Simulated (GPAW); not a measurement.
**Ballistic transport through a Au chain with two C atoms in line, from relaxation to T(E)**

How well does a Au chain with two C atoms in line conduct once its atoms have relaxed, and how much do cheaper levels lose?

Method: GPAW LCAO, PAW setups; relaxation of the junction within the symmetry of its start, lead ends held, in the first sound run; inputs show where later runs differ, in GPAW 26.7.0.

### 1. Set-up

The cell holds 14 atoms: 12 Au and 2 C. Cell: a = 9.000 Å, b = 9.000 Å, c = 33.758 Å, α = 90.0°, β = 90.0°, γ = 90.0°. Regions: left lead, 6 atoms (6 Au); channel, 2 atoms (2 C); right lead, 6 atoms (6 Au). Vacuum lies along a and b. The structure is stacked along c, and the current runs across the ab planes.

### 2. Relaxing the atoms

Transmission follows bond lengths closely, so the atoms between the held lead ends are relaxed first, within whatever symmetry the start has.

File run.py:

```python
import json
from ase import Atoms
from ase.constraints import FixAtoms
from ase.optimize import BFGS
from gpaw import GPAW, FermiDirac

device = Atoms(
    ['Au', 'Au', 'Au', 'Au', 'Au', 'Au', 'C', 'C', 'Au', 'Au', 'Au', 'Au', 'Au', 'Au'],
    positions=[
        [4.50000, 4.50000, 1.30000],
        [4.50000, 4.50000, 3.90000],
        [4.50000, 4.50000, 6.50000],
        [4.50000, 4.50000, 9.10000],
        [4.50000, 4.50000, 11.70000],
        [4.50000, 4.50000, 14.30000],
        [4.50000, 4.50000, 16.23910],
        [4.50000, 4.50000, 17.51910],
        [4.50000, 4.50000, 19.45820],
        [4.50000, 4.50000, 22.05820],
        [4.50000, 4.50000, 24.65820],
        [4.50000, 4.50000, 27.25820],
        [4.50000, 4.50000, 29.85820],
        [4.50000, 4.50000, 32.45820]],
    cell=[[9.0, 0.0, 0.0], [0.0, 9.0, 0.0], [0.0, 0.0, 33.7582]],
    pbc=True)

device.set_constraint(FixAtoms([0, 1, 2, 3, 4, 9, 10, 11, 12, 13]))
device.calc = GPAW(mode='lcao', basis='dzp', xc='PBE', h=0.18,
                   kpts={'size': (1, 1, 3), 'gamma': True},
                   symmetry={'tolerance': 1e-3, 'extra_ids': [1, 1, 1, 1, 1, 0, 0, 0, 0, 1, 1, 1, 1, 1]},
                   occupations=FermiDirac(0.1), maxiter=250,
                   mixer=dict(beta=0.1, nmaxold=8, weight=100.0),
                   convergence=dict(density=0.0001), txt='relax.txt')
path = []
opt = BFGS(device, maxstep=0.15)
opt.attach(lambda: path.append((device.get_potential_energy(), device.positions.tolist(), device.get_forces().tolist())))
relaxed = bool(opt.run(fmax=0.05, steps=50))
json.dump(dict(relaxed=relaxed, path=path, positions=device.positions.tolist(), moments=device.get_magnetic_moments().tolist(),
               forces=device.get_forces(apply_constraint=False).tolist()), open('result.json', 'w'))
```

On the command line:

```console
> OMP_NUM_THREADS=1 OPENBLAS_NUM_THREADS=1 python run.py
```

The log of the run:

```text
Step          Energy          fmax
BFGS:    0      -27.194322        0.316030
BFGS:    1      -27.195473        0.350253
BFGS:    2      -27.197052        0.118069
BFGS:    3      -27.197308        0.052835
BFGS:    4      -27.197382        0.027102
```

Elapsed: 3.8 min, on 1 thread of Arm Neoverse N1, shared host; peak memory 1.4 GiB.

The steps of the relaxation:

| step | energy less that of the first step (eV) | largest force (eV/Å) |
| --- | --- | --- |
| 1 | 0.0000 | 0.3160 |
| 2 | -0.0014 | 0.3503 |
| 3 | -0.0032 | 0.1181 |
| 4 | -0.0038 | 0.0528 |
| 5 | -0.0038 | 0.0271 |

The atoms that moved most (Å):

| atom | dx | dy | dz | length |
| --- | --- | --- | --- | --- |
| Au6 | 0.000 | 0.000 | 0.010 | 0.010 |
| Au9 | 0.000 | 0.000 | -0.010 | 0.010 |

The relaxation lowered the energy of the cell by 0.00378 eV (energies extrapolated to zero smearing; the optimiser's log prints free energies). The largest force left on a free atom is 0.027 eV/Å.

### 3. Double-zeta polarised basis

Localised orbitals split the wire into layers that couple to their neighbours alone, which is what the Green's function method needs; double zeta with polarisation is the usual level for numbers.

This step: GPAW LCAO, PAW setups; Landauer transmission from Green's functions with principal layers (ASE), zero bias (GPAW 26.7.0).

File run.py:

```python
import json
import numpy as np
from ase import Atoms
from ase.transport.calculators import TransportCalculator
from gpaw import GPAW, FermiDirac
from gpaw.lcao.tools import get_lcao_hamiltonian
from scipy.linalg import eigh

# The junction with lead layers at both ends, along the third cell vector
device = Atoms(
    ['Au', 'Au', 'Au', 'Au', 'Au', 'Au', 'C', 'C', 'Au', 'Au', 'Au', 'Au', 'Au', 'Au'],
    positions=[
        [4.50000, 4.50000, 1.30000],
        [4.50000, 4.50000, 3.90000],
        [4.50000, 4.50000, 6.50000],
        [4.50000, 4.50000, 9.10000],
        [4.50000, 4.50000, 11.70000],
        [4.50000, 4.50000, 14.31013],
        [4.50000, 4.50000, 16.24227],
        [4.50000, 4.50000, 17.51593],
        [4.50000, 4.50000, 19.44807],
        [4.50000, 4.50000, 22.05820],
        [4.50000, 4.50000, 24.65820],
        [4.50000, 4.50000, 27.25820],
        [4.50000, 4.50000, 29.85820],
        [4.50000, 4.50000, 32.45820]],
    cell=[[9.0, 0.0, 0.0], [0.0, 9.0, 0.0], [0.0, 0.0, 33.7582]],
    pbc=True)

# One principal layer of the lead: the first 3 atoms of the device
lead = Atoms(
    ['Au', 'Au', 'Au'],
    positions=[
        [4.50000, 4.50000, 1.30000],
        [4.50000, 4.50000, 3.90000],
        [4.50000, 4.50000, 6.50000]],
    cell=[[9.0, 0.0, 0.0], [0.0, 9.0, 0.0], [0.0, 0.0, 7.8]],
    pbc=True)

settings = dict(mode='lcao', basis='dzp', xc='PBE', h=0.2,
                occupations=FermiDirac(0.1), maxiter=250,
                mixer=dict(beta=0.1, nmaxold=8, weight=100.0),
                convergence=dict(density=0.0001))
energies = np.arange(-2, 2 + 1e-9, 0.025)
eta = 0.0001
n1, n2 = 1, 1
# k and -k transmit alike, so half of the mesh across the current serves
mesh = [(i, j) for i in range(n1) for j in range(n2) if (i, j) <= (-i % n1, -j % n2)]
weights = np.array([1 if (i, j) == (-i % n1, -j % n2) else 2 for i, j in mesh]) / (n1 * n2)

# [... helper functions left out ...]
fermi_lead = ground_state(lead, (1, 1, 15), 'lead.txt')
fermi_device = ground_state(device, (1, 1, 3), 'device.txt')
# [... loop over the mesh left out, but for ...]
        # Shift the lead onto the potential of the device's first layer
        shift = ((H[:, 0, 0] - H0[:, 0, 0]) / S0[0, 0]).real.mean()
# [...]
kT = 8.617333e-5 * 300
bias = [0.1, 0.2, 0.5, 1.0, 1.5, 2.0]
# [... integrals and printing left out ...]
```

The log of the run:

```text
basis functions: device 206, principal layer 45
Fermi level: lead -4.6464 eV, device -4.7287 eV; lead shifted by -0.0030 eV
largest coupling past the next layer 2.46e-07 eV, largest misfit of the first layer 0.102 eV
  E-E_F (eV)   T (one spin)  [channel counts left out]
    -2.000    3.9259e-01
    -1.975    3.8817e-01
    -1.950    3.8547e-01
    -1.925    3.8450e-01
    -1.900    3.8524e-01
    -1.875    3.8770e-01
    -1.850    3.9189e-01
    -1.825    3.9786e-01
    -1.800    4.0565e-01
    -1.775    4.1535e-01
    -1.750    4.2707e-01
    -1.725    4.4093e-01
    -1.700    4.5709e-01
    -1.675    4.7577e-01
    -1.650    4.9719e-01
    -1.625    5.2166e-01
[...]
1.825    7.3817e-02
     1.850    7.3711e-02
     1.875    7.3612e-02
     1.900    7.3518e-02
     1.925    7.3430e-02
     1.950    7.3347e-02
     1.975    7.3269e-02
     2.000    7.3195e-02
conductance at 300 K: 0.25731 G0 a cell; thermopower 29.41 uV/K
current from the zero-bias T(E) at 0.1 V: 2.0397 uA
current from the zero-bias T(E) at 0.2 V: 4.4957 uA
current from the zero-bias T(E) at 0.5 V: 17.916 uA
current from the zero-bias T(E) at 1.0 V: 38.594 uA
current from the zero-bias T(E) at 1.5 V: 52.387 uA
current from the zero-bias T(E) at 2.0 V: 69.757 uA
```

The job ended after 68 s (1 thread; peak memory 1.1 GiB).

This step gave:

* conductance: 0.2573 G₀
* largest coupling past the next principal layer: 2.46e-7 eV
* largest misfit of the first principal layer: 0.1019 eV
* shift that aligns the lead: -0.002981 eV
* basis functions of the junction: 206
* basis functions of a principal layer: 45
* transmission at the Fermi level (one spin): 0.2482

One spin. Table of transmission, zone mean by energy, zero at the Fermi level:

| energy (eV) | transmission, zone mean |
| --- | --- |
| -2.000 | 0.393 |
| -1.900 | 0.385 |
| -1.800 | 0.406 |
| -1.700 | 0.457 |
| -1.600 | 0.550 |
| -1.500 | 0.706 |
| -1.400 | 1.01 |
| -1.300 | 1.54 |
| -1.200 | 0.655 |
| -1.100 | 1.05 |
| -1.050 | 1.08 |
| -1.000 | 1.04 |
| -0.900 | 0.850 |
| -0.800 | 0.655 |
| -0.700 | 0.569 |
| -0.600 | 0.585 |
| -0.500 | 0.694 |
| -0.400 | 0.886 |
| -0.300 | 1.09 |
| -0.200 | 1.21 |
| -0.100 | 0.307 |
| 0.000 | 0.248 |
| 0.100 | 0.202 |
| 0.200 | 0.168 |
| 0.300 | 0.144 |
| 0.400 | 0.127 |
| 0.500 | 0.115 |
| 0.600 | 0.106 |
| 0.700 | 0.0987 |
| 0.800 | 0.0946 |
| 0.900 | 0.0882 |
| 1.000 | 0.0849 |
| 1.100 | 0.0823 |
| 1.200 | 0.0801 |
| 1.300 | 0.0784 |
| 1.400 | 0.0770 |
| 1.500 | 0.0760 |
| 1.600 | 0.0751 |
| 1.700 | 0.0745 |
| 1.800 | 0.0739 |
| 1.900 | 0.0735 |
| 2.000 | 0.0732 |

Not self-consistent under bias; the bias window is split evenly. The current through one cell, from the zero-bias transmission by bias:

| bias (V) | current through one cell, from the zero-bias transmission (μA) |
| --- | --- |
| 0.100 | 2.04 |
| 0.200 | 4.50 |
| 0.500 | 17.9 |
| 1.000 | 38.6 |
| 1.500 | 52.4 |
| 2.000 | 69.8 |

The transmission of the three most open eigenchannels by energy, zero at the Fermi level:

| energy (eV) | channel 1 | channel 2 | channel 3 |
| --- | --- | --- | --- |
| -2.000 | 0.140 | 0.126 | 0.126 |
| -1.800 | 0.174 | 0.116 | 0.116 |
| -1.600 | 0.244 | 0.153 | 0.153 |
| -1.400 | 0.535 | 0.235 | 0.235 |
| -1.200 | 0.294 | 0.294 | 0.0668 |
| -1.000 | 0.520 | 0.261 | 0.261 |
| -0.800 | 0.231 | 0.212 | 0.212 |
| -0.600 | 0.211 | 0.211 | 0.163 |
| -0.400 | 0.312 | 0.287 | 0.287 |
| -0.200 | 0.423 | 0.423 | 0.363 |
| 0.000 | 0.248 | 1.0e-10 | 1.0e-10 |
| 0.200 | 0.168 | 0 | 0 |
| 0.400 | 0.127 | 0 | 0 |
| 0.600 | 0.106 | 0 | 0 |
| 0.800 | 0.0946 | 0 | 0 |
| 1.000 | 0.0849 | 0 | 0 |
| 1.200 | 0.0801 | 0 | 0 |
| 1.400 | 0.0770 | 0 | 0 |
| 1.600 | 0.0751 | 0 | 0 |
| 1.800 | 0.0739 | 0 | 0 |
| 2.000 | 0.0732 | 0 | 0 |

Couplings past the next layer reach 2.5e-7 eV, small enough to drop; the matrix elements of the cell's first layer differ from the bulk lead's by up to 0.10 eV. That layer keeps its own values in the calculation, and only beyond it is the lead taken as perfect. The Fermi levels of lead and junction count from different zeros of potential, one for each periodic cell; with both set to zero, the small remaining shift is what aligns them. Without spin-orbit coupling, which is large for these atoms, channel counts and T are those of the scalar-relativistic bands. By hand: G = 0.2573 × 77.48 μS = 19.9 μS, a resistance of 50.2 kΩ; at 0.1 V a linear junction would pass 1.99 μA, and the integral over the bias window gives 2.04 μA.

### 4. GPAW, szp: basis = "szp(dzp)"

The second zeta is dropped, the polarisation orbitals stay.

run.py: that of step 3 with these lines changed.

```diff
@@ -39,3 +39,3 @@
 
-settings = dict(mode='lcao', basis='dzp', xc='PBE', h=0.2,
+settings = dict(mode='lcao', basis='szp(dzp)', xc='PBE', h=0.2,
                 occupations=FermiDirac(0.1), maxiter=250,
```

The log of the run:

```text
basis functions: device 126, principal layer 27
Fermi level: lead -4.4852 eV, device -4.7122 eV; lead shifted by -0.0040 eV
largest coupling past the next layer 2.47e-07 eV, largest misfit of the first layer 0.104 eV
  E-E_F (eV)   T (one spin)  [channel counts left out]
    -2.000    3.2341e-01
    -1.975    3.2383e-01
    -1.950    3.2534e-01
    -1.925    3.2801e-01
    -1.900    3.3187e-01
    -1.875    3.3700e-01
    -1.850    3.4344e-01
    -1.825    3.5129e-01
    -1.800    3.6065e-01
    -1.775    3.7165e-01
    -1.750    3.8445e-01
    -1.725    3.9922e-01
    -1.700    4.1622e-01
    -1.675    4.3572e-01
    -1.650    4.5807e-01
    -1.625    4.8369e-01
[...]
1.825    7.3214e-02
     1.850    7.3142e-02
     1.875    7.3077e-02
     1.900    7.3019e-02
     1.925    7.2968e-02
     1.950    7.2924e-02
     1.975    7.2886e-02
     2.000    7.2855e-02
conductance at 300 K: 0.29087 G0 a cell; thermopower 70.15 uV/K
current from the zero-bias T(E) at 0.1 V: 2.4622 uA
current from the zero-bias T(E) at 0.2 V: 6.4417 uA
current from the zero-bias T(E) at 0.5 V: 28.111 uA
current from the zero-bias T(E) at 1.0 V: 57.561 uA
current from the zero-bias T(E) at 1.5 V: 75.755 uA
current from the zero-bias T(E) at 2.0 V: 96.26 uA
```

Wall time 56 s (1 thread); peak memory 1 GiB.

Numbers from this step:

| Item | Value |
| --- | --- |
| conductance | 0.2909 G₀ |
| largest coupling past the next principal layer | 2.47e-7 eV |
| largest misfit of the first principal layer | 0.1037 eV |
| shift that aligns the lead | -0.003964 eV |
| basis functions of the junction | 126 |
| basis functions of a principal layer | 27 |
| transmission at the Fermi level (one spin) | 0.2474 |

One spin. Transmission, zone mean against energy, zero at the Fermi level:

| energy (eV) | transmission, zone mean |
| --- | --- |
| -2.000 | 0.323 |
| -1.900 | 0.332 |
| -1.800 | 0.361 |
| -1.700 | 0.416 |
| -1.600 | 0.513 |
| -1.500 | 0.685 |
| -1.400 | 1.02 |
| -1.300 | 1.47 |
| -1.200 | 1.33 |
| -1.175 | 1.60 |
| -1.100 | 1.41 |
| -1.000 | 1.25 |
| -0.900 | 0.981 |
| -0.800 | 0.800 |
| -0.700 | 0.757 |
| -0.600 | 0.822 |
| -0.500 | 1.00 |
| -0.400 | 1.30 |
| -0.300 | 1.64 |
| -0.200 | 1.90 |
| -0.175 | 1.92 |
| -0.100 | 1.61 |
| 0.000 | 0.247 |
| 0.100 | 0.198 |
| 0.200 | 0.164 |
| 0.300 | 0.141 |
| 0.400 | 0.124 |
| 0.500 | 0.112 |
| 0.600 | 0.103 |
| 0.700 | 0.0962 |
| 0.800 | 0.0910 |
| 0.900 | 0.0868 |
| 1.000 | 0.0835 |
| 1.100 | 0.0810 |
| 1.200 | 0.0789 |
| 1.300 | 0.0773 |
| 1.400 | 0.0760 |
| 1.500 | 0.0750 |
| 1.600 | 0.0743 |
| 1.700 | 0.0737 |
| 1.800 | 0.0733 |
| 1.900 | 0.0730 |
| 2.000 | 0.0729 |

Not self-consistent under bias; the bias window is split evenly. Current through one cell, from the zero-bias transmission against bias:

| bias (V) | current through one cell, from the zero-bias transmission (μA) |
| --- | --- |
| 0.100 | 2.46 |
| 0.200 | 6.44 |
| 0.500 | 28.1 |
| 1.000 | 57.6 |
| 1.500 | 75.8 |
| 2.000 | 96.3 |

The transmission of the three most open eigenchannels by energy, zero at the Fermi level:

| energy (eV) | channel 1 | channel 2 | channel 3 |
| --- | --- | --- | --- |
| -2.000 | 0.164 | 0.0796 | 0.0796 |
| -1.900 | 0.183 | 0.0745 | 0.0745 |
| -1.800 | 0.208 | 0.0763 | 0.0763 |
| -1.700 | 0.244 | 0.0862 | 0.0862 |
| -1.600 | 0.300 | 0.106 | 0.106 |
| -1.500 | 0.405 | 0.140 | 0.140 |
| -1.400 | 0.643 | 0.189 | 0.189 |
| -1.300 | 0.981 | 0.247 | 0.247 |
| -1.200 | 0.729 | 0.298 | 0.298 |
| -1.100 | 0.760 | 0.326 | 0.326 |
| -1.000 | 0.591 | 0.329 | 0.329 |
| -0.900 | 0.351 | 0.315 | 0.315 |
| -0.800 | 0.311 | 0.311 | 0.178 |
| -0.700 | 0.319 | 0.319 | 0.119 |
| -0.600 | 0.350 | 0.350 | 0.122 |
| -0.500 | 0.413 | 0.413 | 0.176 |
| -0.400 | 0.514 | 0.514 | 0.277 |
| -0.300 | 0.644 | 0.644 | 0.355 |
| -0.200 | 0.760 | 0.760 | 0.375 |
| -0.100 | 0.647 | 0.647 | 0.312 |
| 0.000 | 0.247 | 3.2e-10 | 3.2e-10 |
| 0.100 | 0.198 | 1.2e-12 | 1.2e-12 |
| 0.200 | 0.164 | 0 | 0 |
| 0.300 | 0.141 | 0 | 0 |
| 0.400 | 0.124 | 0 | 0 |
| 0.500 | 0.112 | 0 | 0 |
| 0.600 | 0.103 | 0 | 0 |
| 0.700 | 0.0962 | 0 | 0 |
| 0.800 | 0.0910 | 0 | 0 |
| 0.900 | 0.0868 | 0 | 0 |
| 1.000 | 0.0835 | 0 | 0 |
| 1.100 | 0.0810 | 0 | 0 |
| 1.200 | 0.0789 | 0 | 0 |
| 1.300 | 0.0773 | 0 | 0 |
| 1.400 | 0.0760 | 0 | 0 |
| 1.500 | 0.0750 | 0 | 0 |
| 1.600 | 0.0743 | 0 | 0 |
| 1.700 | 0.0737 | 0 | 0 |
| 1.800 | 0.0733 | 0 | 0 |
| 1.900 | 0.0730 | 0 | 0 |
| 2.000 | 0.0729 | 0 | 0 |

The conductance, 0.291 G₀, lies 13 % above that of the dzp run.

### 5. Minimal basis

One function for each valence shell of the setup, as for a first survey of a large system.

run.py: that of step 4 with these lines changed.

```diff
@@ -39,3 +39,3 @@
 
-settings = dict(mode='lcao', basis='szp(dzp)', xc='PBE', h=0.2,
+settings = dict(mode='lcao', basis='sz(dzp)', xc='PBE', h=0.2,
                 occupations=FermiDirac(0.1), maxiter=250,
```

The log of the run:

```text
basis functions: device 80, principal layer 18
Fermi level: lead -4.4268 eV, device -4.6901 eV; lead shifted by -0.0073 eV
largest coupling past the next layer 2.47e-07 eV, largest misfit of the first layer 0.103 eV
  E-E_F (eV)   T (one spin)  [channel counts left out]
    -2.000    3.7898e-01
    -1.975    3.7532e-01
    -1.950    3.7273e-01
[...]
1.975    6.2872e-02
     2.000    6.2951e-02
conductance at 300 K: 0.28785 G0 a cell; thermopower 75.93 uV/K
current from the zero-bias T(E) at 0.1 V: 2.447 uA
current from the zero-bias T(E) at 0.2 V: 6.49 uA
current from the zero-bias T(E) at 0.5 V: 30.16 uA
current from the zero-bias T(E) at 1.0 V: 65.62 uA
current from the zero-bias T(E) at 1.5 V: 89.261 uA
current from the zero-bias T(E) at 2.0 V: 116.93 uA
```

Run time: 46 s. Hardware: 1 thread; peak memory 1 GiB.

This step gave:

| Item | Value |
| --- | --- |
| conductance | 0.2878 G₀ |
| largest misfit of the first principal layer | 0.1030 eV |
| shift that aligns the lead | -0.007333 eV |
| basis functions of the junction | 80 |
| basis functions of a principal layer | 18 |
| transmission at the Fermi level (one spin) | 0.2424 |

One spin. The transmission, zone mean by energy, zero at the Fermi level:

energy (eV), transmission, zone mean and a bar:
```
   -2.000       0.38 #####
   -1.800       0.38 #####
   -1.600       0.50 ######
   -1.400       0.85 ###########
   -1.200       1.65 #######################
   -1.125       1.86 ##########################
   -1.000       1.70 ########################
   -0.800       1.13 ###############
   -0.600       1.11 ###############
   -0.400       1.64 #######################
   -0.200       2.13 ##############################
    0.000       0.24 ###
    0.200       0.15 #
    0.400       0.11 #
    0.600       0.09 
    0.800       0.08 
    1.000       0.07 
    1.200       0.07 
    1.400       0.06 
    1.600       0.06 
    1.800       0.06 
    2.000       0.06
```

The conductance, 0.288 G₀, lies 12 % above that of the dzp run.

### 6. revPBE in the dzp basis: xc = "revPBE"

Back in the dzp basis, the functional changes from PBE to revPBE, to set the spread between functionals beside that between bases.

run.py: that of step 5 with these lines changed.

```diff
@@ -39,3 +39,3 @@
 
-settings = dict(mode='lcao', basis='sz(dzp)', xc='PBE', h=0.2,
+settings = dict(mode='lcao', basis='dzp', xc='revPBE', h=0.2,
                 occupations=FermiDirac(0.1), maxiter=250,
```

The log of the run:

```text
basis functions: device 206, principal layer 45
Fermi level: lead -4.5344 eV, device -4.6201 eV; lead shifted by -0.0017 eV
largest coupling past the next layer 2.61e-07 eV, largest misfit of the first layer 0.102 eV
  E-E_F (eV)   T (one spin)  [channel counts left out]
    -2.000    3.9097e-01
    -1.975    3.8702e-01
    -1.950    3.8482e-01
[...]
1.975    7.6052e-02
     2.000    7.5994e-02
conductance at 300 K: 0.26265 G0 a cell; thermopower 25.78 uV/K
current from the zero-bias T(E) at 0.1 V: 2.0711 uA
current from the zero-bias T(E) at 0.2 V: 4.4718 uA
current from the zero-bias T(E) at 0.5 V: 17.078 uA
current from the zero-bias T(E) at 1.0 V: 37.116 uA
current from the zero-bias T(E) at 1.5 V: 50.674 uA
current from the zero-bias T(E) at 2.0 V: 67.952 uA
```

It took 71 s on 1 thread; peak memory 1.1 GiB.

This step gave:

- conductance: 0.2626 G₀
- largest coupling past the next principal layer: 2.61e-7 eV
- largest misfit of the first principal layer: 0.1022 eV
- shift that aligns the lead: -0.001713 eV
- basis functions of the junction: 206
- basis functions of a principal layer: 45
- transmission at the Fermi level (one spin): 0.2554

The conductance, 0.263 G₀, lies 2.1 % above that of the dzp run.

[end of part 1 of 2]

[Logs are printed without paths, hosts, clocks, repeated set-up lines and the standing remarks that a program may print on its own settings, such as how far it seeks lower states.]

[Hosts, paths, dates, database ids (printed as entryN), source tags and the programs' standing remarks are cut or masked in the printed files.]
